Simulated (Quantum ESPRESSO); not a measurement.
# KTaO3, cubic perovskite type, strained in the (001) plane: a series in biaxial strain in the plane, part 3 of 6

What law, if any, do the results for KTaO3, cubic perovskite type, strained in the (001) plane follow against biaxial strain in the plane?

Quantum ESPRESSO 7.5; plane-wave DFT, PBE, JTH PAW pseudopotentials.

So far. Step 2 (Variable-cell relaxation of the reference):  The last row is no step: it is a fresh SCF in the final cell with a new plane-wave basis, +1 meV from the row before. Step 3 (Relaxing cell and ions, -4 %):  The last row is no step: it is a fresh SCF in the final cell with a new plane-wave basis, -3 meV from the row before.

## Step 5: Complex bands with pwcond.x, -4 %

Level of this step: complex band structure by pwcond; plane-wave DFT, PBE, JTH PAW pseudopotentials (Quantum ESPRESSO).

pwcond with ikind = 0 solves for the decaying states at each energy.

Contents of m0.cbs.in:

```
&inputcond
  outdir = './out'
  prefixl = 'm0.scf'
  band_file = 'm0.cbs'
  ikind = 0
  ewind = 4.0
  epsproj = 1e-05
  nz1 = 7
  energy0 = 4.5
  denergy = -0.1
/
3
  0.00000000 0.00000000 1.00000000
  0.50000000 0.00000000 1.00000000
  0.50000000 0.50000000 1.00000000
56
```

On the command line:

```
$ OMP_NUM_THREADS=1 mpirun -n 4 pwcond.x -in m0.cbs.in > m0.cbs.out
```

Output:

```text
[banner, memory and clock lines left out]
Program PWCOND v.7.5 starts

          URL

     ./out/m0.scf.save/
     file K.GGA_PBE-JTH.UPF: wavefunction(s)  3S 4S 3P 4P 0D renormalized
     file O.GGA_PBE-JTH.UPF: wavefunction(s)  0S 2P 0P renormalized
     file Ta.GGA_PBE-JTH.UPF: wavefunction(s)  5S 6S 5P 6P 5D 0D renormalized

     IMPORTANT: XC functional enforced from input :
     Exchange-correlation= PBE
                           (   1   4   3   4   0   0   0)
     Any further DFT definition will be discarded
     Please, verify this is what you really want

     Check: negative core charge=   -0.000003
     Reading collected, re-writing distributed wavefunctions

===== INPUT FILE containing the left lead =====

     GEOMETRY:

     lattice parameter (alat)  =       7.2922  a.u.
     the volume                =     410.4091 (a.u.)^3
     the cross section         =      53.1764 (a.u.)^2
     l of the unit cell        =       1.0584 (alat)
     number of atoms/cell      =            5
     number of atomic types    =            3

     crystal axes: (cart. coord. in units of alat)
               a(1) = (  1.0000  0.0000  0.0000 )
               a(2) = (  0.0000  1.0000  0.0000 )
               a(3) = (  0.0000  0.0000  1.0584 )

   Cartesian axes

     site n.     atom                  positions (alat units)
          1        K      tau(  1)=(  0.0000  0.0000  1.0584  )
          2        O      tau(  2)=(  0.5000  0.5000  1.0584  )
          3        Ta     tau(  3)=(  0.5000  0.5000  0.5292  )
          4        O      tau(  4)=(  0.5000  0.0000  0.5292  )
          5        O      tau(  5)=(  0.0000  0.5000  0.5292  )

     nr1s                      =           32
     nr2s                      =           32
     nr3s                      =           36
     nr1sx                     =           32
     nr2sx                     =           32
     nr3sx                     =           36
     nr1                       =           45
     nr2                       =           45
     nr3                       =           48
     nr1x                      =           45
     nr2x                      =           45
     nr3x                      =           48

 _______________________________
  Radii of nonlocal spheres:

     type       ibeta     ang. mom.          radius (alat units)
       K          1         0                    0.2919
       K          2         0                    0.2919
       K          3         1                    0.2919
       K          4         1                    0.2919
       K          5         2                    0.2919
       O          1         0                    0.1937
       O          2         0                    0.1937
       O          3         1                    0.1937
       O          4         1                    0.1937
       Ta         1         0                    0.3280
       Ta         2         0                    0.3280
       Ta         3         1                    0.3280
       Ta         4         1                    0.3280
       Ta         5         2                    0.3280
       Ta         6         2                    0.3280
----- General information -----

----- Complex band structure calculation -----

     nrx                       =           32
     nry                       =           32
     nz1                       =            7

     energy0               =         4.5E+00
     denergy               =        -1.0E-01
     nenergy               =         56
     ecut2d                =         4.5E+01
     ewind                 =         4.0E+00
     epsproj               =         1.0E-05

     number of k_|| points=    3
                       cryst. coord.
        k(    1) = (   0.0000000   0.0000000), wk =   0.3333333
        k(    2) = (   0.5000000   0.0000000), wk =   0.3333333
        k(    3) = (   0.5000000   0.5000000), wk =   0.3333333
----- Information about left lead -----

     nocros                   =           21
     noins                    =           34
     norb                     =           76
     norbf                    =           76
     nrz                      =           36

      iorb      type   ibeta   ang. mom.   m       position (alat)
        1        1       1        0        1   taunew(   1)=(  0.0000  0.0000  0.0000)
        2        1       2        0        1   taunew(   2)=(  0.0000  0.0000  0.0000)
        3        1       3        1        1   taunew(   3)=(  0.0000  0.0000  0.0000)
        4        1       3        1        2   taunew(   4)=(  0.0000  0.0000  0.0000)
        5        1       3        1        3   taunew(   5)=(  0.0000  0.0000  0.0000)
        6        1       4        1        1   taunew(   6)=(  0.0000  0.0000  0.0000)
        7        1       4        1        2   taunew(   7)=(  0.0000  0.0000  0.0000)
        8        1       4        1        3   taunew(   8)=(  0.0000  0.0000  0.0000)
        9        1       5        2        1   taunew(   9)=(  0.0000  0.0000  0.0000)
       10        1       5        2        2   taunew(  10)=(  0.0000  0.0000  0.0000)
       11        1       5        2        3   taunew(  11)=(  0.0000  0.0000  0.0000)
       12        1       5        2        4   taunew(  12)=(  0.0000  0.0000  0.0000)
       13        1       5        2        5   taunew(  13)=(  0.0000  0.0000  0.0000)
       14        2       1        0        1   taunew(  14)=(  0.5000  0.5000  0.0000)
       15        2       2        0        1   taunew(  15)=(  0.5000  0.5000  0.0000)
       16        2       3        1        1   taunew(  16)=(  0.5000  0.5000  0.0000)
       17        2       3        1        2   taunew(  17)=(  0.5000  0.5000  0.0000)
       18        2       3        1        3   taunew(  18)=(  0.5000  0.5000  0.0000)
       19        2       4        1        1   taunew(  19)=(  0.5000  0.5000  0.0000)
       20        2       4        1        2   taunew(  20)=(  0.5000  0.5000  0.0000)
       21        2       4        1        3   taunew(  21)=(  0.5000  0.5000  0.0000)
       22        3       1        0        1   taunew(  22)=(  0.5000  0.5000  0.5292)
       23        3       2        0        1   taunew(  23)=(  0.5000  0.5000  0.5292)
       24        3       3        1        1   taunew(  24)=(  0.5000  0.5000  0.5292)
       25        3       3        1        2   taunew(  25)=(  0.5000  0.5000  0.5292)
       26        3       3        1        3   taunew(  26)=(  0.5000  0.5000  0.5292)
       27        3       4        1        1   taunew(  27)=(  0.5000  0.5000  0.5292)
       28        3       4        1        2   taunew(  28)=(  0.5000  0.5000  0.5292)
[...]
52        2       3        1        3   taunew(  52)=(  0.0000  0.5000  0.5292)
       53        2       4        1        1   taunew(  53)=(  0.0000  0.5000  0.5292)
       54        2       4        1        2   taunew(  54)=(  0.0000  0.5000  0.5292)
       55        2       4        1        3   taunew(  55)=(  0.0000  0.5000  0.5292)
       56        1       1        0        1   taunew(  56)=(  0.0000  0.0000  1.0584)
       57        1       2        0        1   taunew(  57)=(  0.0000  0.0000  1.0584)
       58        1       3        1        1   taunew(  58)=(  0.0000  0.0000  1.0584)
       59        1       3        1        2   taunew(  59)=(  0.0000  0.0000  1.0584)
       60        1       3        1        3   taunew(  60)=(  0.0000  0.0000  1.0584)
       61        1       4        1        1   taunew(  61)=(  0.0000  0.0000  1.0584)
       62        1       4        1        2   taunew(  62)=(  0.0000  0.0000  1.0584)
       63        1       4        1        3   taunew(  63)=(  0.0000  0.0000  1.0584)
       64        1       5        2        1   taunew(  64)=(  0.0000  0.0000  1.0584)
       65        1       5        2        2   taunew(  65)=(  0.0000  0.0000  1.0584)
       66        1       5        2        3   taunew(  66)=(  0.0000  0.0000  1.0584)
       67        1       5        2        4   taunew(  67)=(  0.0000  0.0000  1.0584)
       68        1       5        2        5   taunew(  68)=(  0.0000  0.0000  1.0584)
       69        2       1        0        1   taunew(  69)=(  0.5000  0.5000  1.0584)
       70        2       2        0        1   taunew(  70)=(  0.5000  0.5000  1.0584)
       71        2       3        1        1   taunew(  71)=(  0.5000  0.5000  1.0584)
       72        2       3        1        2   taunew(  72)=(  0.5000  0.5000  1.0584)
       73        2       3        1        3   taunew(  73)=(  0.5000  0.5000  1.0584)
       74        2       4        1        1   taunew(  74)=(  0.5000  0.5000  1.0584)
       75        2       4        1        2   taunew(  75)=(  0.5000  0.5000  1.0584)
       76        2       4        1        3   taunew(  76)=(  0.5000  0.5000  1.0584)
    k slab    z(k)  z(k+1)     crossing(iorb=1,norb)
    1   0.0000 0.0294 0.0294   1111111111111111111110000000000000000000000000000000000000000000000000000000
    2   0.0294 0.0588 0.0294   1111111111111111111110000000000000000000000000000000000000000000000000000000
    3   0.0588 0.0882 0.0294   1111111111111111111110000000000000000000000000000000000000000000000000000000
    4   0.0882 0.1176 0.0294   1111111111111111111110000000000000000000000000000000000000000000000000000000
    5   0.1176 0.1470 0.0294   1111111111111111111110000000000000000000000000000000000000000000000000000000
    6   0.1470 0.1764 0.0294   1111111111111111111110000000000000000000000000000000000000000000000000000000
    7   0.1764 0.2058 0.0294   1111111111111111111111111111111111111110000000000000000000000000000000000000
    8   0.2058 0.2352 0.0294   1111111111111000000001111111111111111110000000000000000000000000000000000000
    9   0.2352 0.2646 0.0294   1111111111111000000001111111111111111110000000000000000000000000000000000000
   10   0.2646 0.2940 0.0294   1111111111111000000001111111111111111110000000000000000000000000000000000000
   11   0.2940 0.3234 0.0294   0000000000000000000001111111111111111110000000000000000000000000000000000000
   12   0.3234 0.3528 0.0294   0000000000000000000001111111111111111111111111111111111000000000000000000000
   13   0.3528 0.3822 0.0294   0000000000000000000001111111111111111111111111111111111000000000000000000000
   14   0.3822 0.4116 0.0294   0000000000000000000001111111111111111111111111111111111000000000000000000000
   15   0.4116 0.4410 0.0294   0000000000000000000001111111111111111111111111111111111000000000000000000000
   16   0.4410 0.4704 0.0294   0000000000000000000001111111111111111111111111111111111000000000000000000000
   17   0.4704 0.4998 0.0294   0000000000000000000001111111111111111111111111111111111000000000000000000000
   18   0.4998 0.5292 0.0294   0000000000000000000001111111111111111111111111111111111000000000000000000000
   19   0.5292 0.5586 0.0294   0000000000000000000001111111111111111111111111111111111000000000000000000000
   20   0.5586 0.5880 0.0294   0000000000000000000001111111111111111111111111111111111000000000000000000000
   21   0.5880 0.6174 0.0294   0000000000000000000001111111111111111111111111111111111000000000000000000000
   22   0.6174 0.6468 0.0294   0000000000000000000001111111111111111111111111111111111000000000000000000000
   23   0.6468 0.6762 0.0294   0000000000000000000001111111111111111111111111111111111000000000000000000000
   24   0.6762 0.7056 0.0294   0000000000000000000001111111111111111111111111111111111000000000000000000000
   25   0.7056 0.7350 0.0294   0000000000000000000001111111111111111111111111111111111000000000000000000000
   26   0.7350 0.7644 0.0294   0000000000000000000001111111111111111110000000000000000000000000000000000000
   27   0.7644 0.7938 0.0294   0000000000000000000001111111111111111110000000000000000111111111111100000000
   28   0.7938 0.8232 0.0294   0000000000000000000001111111111111111110000000000000000111111111111100000000
   29   0.8232 0.8526 0.0294   0000000000000000000001111111111111111110000000000000000111111111111100000000
   30   0.8526 0.8820 0.0294   0000000000000000000001111111111111111110000000000000000111111111111111111111
   31   0.8820 0.9114 0.0294   0000000000000000000000000000000000000000000000000000000111111111111111111111
   32   0.9114 0.9408 0.0294   0000000000000000000000000000000000000000000000000000000111111111111111111111
   33   0.9408 0.9702 0.0294   0000000000000000000000000000000000000000000000000000000111111111111111111111
   34   0.9702 0.9996 0.0294   0000000000000000000000000000000000000000000000000000000111111111111111111111
   35   0.9996 1.0290 0.0294   0000000000000000000000000000000000000000000000000000000111111111111111111111
   36   1.0290 1.0584 0.0294   0000000000000000000000000000000000000000000000000000000111111111111111111111
 ngper, shell number =          185          28
 ngper, n2d =          185         131
---  E-Ef =    4.5000000  k =    0.0000000   0.0000000
---  ie =          1  ik =          1
 Nchannels of the left tip =            2
 Right moving states:
   k1(2pi/a)   k2(2pi/a)   E-Ef (eV)
   0.3901682  -0.0000000   4.5000000
   0.3901682  -0.0000000   4.5000000
 Left moving states:
   k1(2pi/a)   k2(2pi/a)   E-Ef (eV)
  -0.3901682  -0.0000000   4.5000000
  -0.3901682  -0.0000000   4.5000000

---  E-Ef =    4.4000000  k =    0.0000000   0.0000000
---  ie =          2  ik =          1
 Nchannels of the left tip =            2
 Right moving states:
   k1(2pi/a)   k2(2pi/a)   E-Ef (eV)
   0.3711550  -0.0000000   4.4000000
   0.3711550  -0.0000000   4.4000000
 Left moving states:
   k1(2pi/a)   k2(2pi/a)   E-Ef (eV)
  -0.3711550  -0.0000000   4.4000000
  -0.3711550  -0.0000000   4.4000000
[... further energies and points left out ...]
---  E-Ef =   -0.9000000  k =    0.5000000   0.5000000
---  ie =         55  ik =          3
 Nchannels of the left tip =            2
 Right moving states:
   k1(2pi/a)   k2(2pi/a)   E-Ef (eV)
   0.1355355  -0.0000000  -0.9000000
   0.1355355  -0.0000000  -0.9000000
 Left moving states:
   k1(2pi/a)   k2(2pi/a)   E-Ef (eV)
  -0.1355355  -0.0000000  -0.9000000
  -0.1355355  -0.0000000  -0.9000000

---  E-Ef =   -1.0000000  k =    0.5000000   0.5000000
---  ie =         56  ik =          3
 Nchannels of the left tip =            2
 Right moving states:
   k1(2pi/a)   k2(2pi/a)   E-Ef (eV)
   0.0989042  -0.0000000  -1.0000000
   0.0989042  -0.0000000  -1.0000000
 Left moving states:
   k1(2pi/a)   k2(2pi/a)   E-Ef (eV)
  -0.0989042  -0.0000000  -1.0000000
  -0.0989042  -0.0000000  -1.0000000

Note: The following floating-point exceptions are signalling: IEEE_UNDERFLOW_FLAG IEEE_DENORMAL
Note: The following floating-point exceptions are signalling: IEEE_UNDERFLOW_FLAG IEEE_DENORMAL
Note: The following floating-point exceptions are signalling: IEEE_UNDERFLOW_FLAG IEEE_DENORMAL
Note: The following floating-point exceptions are signalling: IEEE_UNDERFLOW_FLAG IEEE_DENORMAL
```

Run time: 2 min. Hardware: 4 MPI ranks of Intel Xeon Platinum 8559C (Emerald Rapids), shared host; peak memory 0.33 GiB; 7.9 min of CPU time.

K across = (0, 0) in the cell's reciprocal vectors; values within 0.0025 1/Å of each other count once, columns are sorted by size at each energy, a dash where no further value was kept. The Im kz of the slowest decaying states by energy, zero at the highest filled level of the SCF mesh:

```tsv
energy (eV)	decay 1 (Å⁻¹)	decay 2 (Å⁻¹)	decay 3 (Å⁻¹)
-1.00	0.166	0.412	0.43
-0.80	0.44	0.478	0.545
-0.60	0.066	0.525	0.564
-0.40	0.122	0.141	0.561
-0.20	0.155	0.193	0.589
-0.10	0.168	0.209	0.6
0.00	0.18	0.221	0.606
0.10	0.19	0.23	0.611
0.30	0.207	0.242	0.619
0.50	0.221	0.248	0.627
0.70	0.233	0.248	0.633
0.90	0.243	0.637	0.672
1.10	0.236	0.251	0.641
1.30	0.223	0.258	0.643
1.50	0.204	0.264	0.644
1.70	0.179	0.268	0.644
1.80	0.163	0.27	0.644
2.00	0.12	0.273	0.608
2.20	0.017	0.276	0.374
2.40	0.277	0.638	0.692
2.60	0.277	0.487	0.634
2.80	0.277	0.618	0.629
3.00	0.276	0.623	0.684
3.20	0.274	0.617	0.679
3.40	0.271	0.609	0.673
3.60	0.268	0.601	0.667
3.70	0.265	0.596	0.663
3.90	0.26	0.587	0.656
4.10	0.255	0.576	0.647
4.30	0.248	0.564	0.638
4.50	0.24	0.551	0.627
```

K across = (1/2, 0) in the cell's reciprocal vectors; values within 0.0025 1/Å of each other count once, columns are sorted by size at each energy, a dash where no further value was kept. Table of Im kz of the slowest decaying states by energy, zero at the highest filled level of the SCF mesh:

```tsv
energy (eV)	decay 1 (Å⁻¹)	decay 2 (Å⁻¹)	decay 3 (Å⁻¹)
-1.00	0.575	0.739	0.798
-0.70	0.093	0.113	0.645
-0.50	0.154	0.176	0.683
-0.20	0.193	0.233	0.73
0.00	0.154	0.212	0.253
0.30	0.234	0.27	0.337
0.60	0.252	0.276	0.475
0.80	0.261	0.274	0.608
1.10	0.264	0.272	0.666
1.40	0.246	0.281	0.674
1.60	0.228	0.286	0.676
1.90	0.189	0.291	0.676
2.10	0.152	0.293	0.675
2.40	0.024	0.296	0.67
2.70	0.296	0.662	0.891
2.90	0.296	0.656	0.889
3.20	0.294	0.643	0.884
3.50	0.29	0.628	0.878
3.70	0.287	0.616	0.874
4.00	0.281	0.595	0.866
4.20	0.276	0.579	0.86
4.50	0.266	0.55	0.851
```

K across = (1/2, 1/2) in the cell's reciprocal vectors; values within 0.0025 1/Å of each other count once, columns are sorted by size at each energy, a dash where no further value was kept. Im kz of the slowest decaying states against energy, zero at the highest filled level of the SCF mesh:

```tsv
energy (eV)	decay 1 (Å⁻¹)	decay 2 (Å⁻¹)	decay 3 (Å⁻¹)
-1.00	0.167	0.764	1.25
-0.70	0.2	0.779	1.13
-0.50	0.218	0.787	1.02
-0.20	0.24	0.648	0.799
0.00	0.026	0.252	0.661
0.30	0.267	0.814	0.974
0.60	0.279	0.367	0.822
0.80	0.286	0.417	0.826
1.10	0.295	0.479	0.832
1.40	0.302	0.531	0.836
1.60	0.306	0.561	0.838
1.90	0.31	0.602	0.84
2.10	0.312	0.627	0.841
2.40	0.314	0.662	0.842
2.70	0.314	0.693	0.841
2.90	0.314	0.712	0.84
3.20	0.312	0.738	0.838
3.50	0.309	0.76	0.834
3.70	0.306	0.772	0.794
4.00	0.3	0.717	0.788
4.20	0.296	0.665	0.796
4.50	0.288	0.584	0.806
```

(Continued in part 4 of 6.)

[Logs are printed without paths, hosts, clocks, repeated set-up lines and the standing remarks that a program may print on its own settings, such as how far it seeks lower states.]

[Hosts, paths, dates, database ids (printed as entryN), source tags and the programs' standing remarks are cut or masked in the printed files.]

[Maps of the electrostatic potential energy from the unnamed code leave out the sawtooth potential of an applied field or a dipole correction, so their vacuum need not be flat; planar profiles and work functions include it.]
